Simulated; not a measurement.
Entries from a set of simulations; values are calculated unless marked as measured.

## Simulated STM of Ag(110)-(2x1)-S added row

The cell holds 10 atoms: 9 Ag and 1 S. Cell: a = 4.090 Å, b = 5.784 Å, c = 23.684 Å, α = 90.0°, β = 90.0°, γ = 90.0°. Vacuum lies along c.

```
Ag S
1.0
     4.09000    0.00000    0.00000
     0.00000    5.78413    0.00000
     0.00000    0.00000   23.68413
Ag S
9 1
Direct
  0.00000 0.00000 0.35889
  0.00000 0.50000 0.35889
  0.50000 0.25000 0.41994
  0.50000 0.75000 0.41994
  0.00000 0.00000 0.48091
  0.00000 0.50000 0.48500
  0.50000 0.25447 0.54620
  0.50000 0.74553 0.54620
  0.00000 0.00000 0.60101
  0.50000 0.00000 0.64473
```

* method: plane-wave DFT, PBE, built-in PAW; Tersoff-Hamann images (and 1 further level or step)
* program: unnamed code
* settings of one run: cutoff 420 eV, 14×10×1 k-mesh, Fermi-Dirac occupations, smearing width 0.05 eV, surface Ag(110)-(2x1)-S added row, biases (-0.05, -0.4, -1.2, 0.05, 0.4, 1.2) V, heights (3, 4.5) Å
* cost: 4 runs, 4.8 min in all on 4 threads of Arm Neoverse V2, shared host (the runs of this entry)
* notes: This run has no spin polarisation although its electron count is odd. The program’s warnings: xc potential rough in thin density. Windows of 0.1 eV or less hold few states of the mesh, so their images are sensitive to sampling. The in-plane cell was held at the value typed in, not relaxed. Spin-orbit coupling is left out, which matters for the bands of elements this heavy.
* work function: 5.84 eV
* filled states, sample bias -0.05 V, setpoint the mean density at 4.5 Å: corrugation 0.59 Å, highest over S
* filled states, sample bias -0.4 V, setpoint the mean density at 4.5 Å: corrugation 1.0 Å, highest over S
* filled states, sample bias -1.2 V, setpoint the mean density at 3 Å: corrugation 1.7 Å, highest over S
* filled states, sample bias -1.2 V, setpoint the mean density at 4.5 Å: corrugation 0.94 Å, highest over S
* empty states, sample bias +0.05 V, setpoint the mean density at 4.5 Å: corrugation 0.93 Å, highest over S
* empty states, sample bias +0.4 V, setpoint the mean density at 4.5 Å: corrugation 0.80 Å, highest over S
* empty states, sample bias +1.2 V, setpoint the mean density at 4.5 Å: corrugation 0.97 Å, highest over S

The bright spots lie over S in the filled states and over S in the empty states, with corrugations from 0.59 to 1.7 Å. Between 3 and 5 Å the density falls as exp(−2κz) with κ from 1.23 to 1.45 Å⁻¹, so the current drops by a factor of 12 to 18 per ångström.

[Logs are printed without paths, hosts, clocks, repeated set-up lines and the standing remarks that a program may print on its own settings, such as how far it seeks lower states.]

[Hosts, paths, dates, database ids (printed as entryN), source tags and the programs' standing remarks are cut or masked in the printed files.]
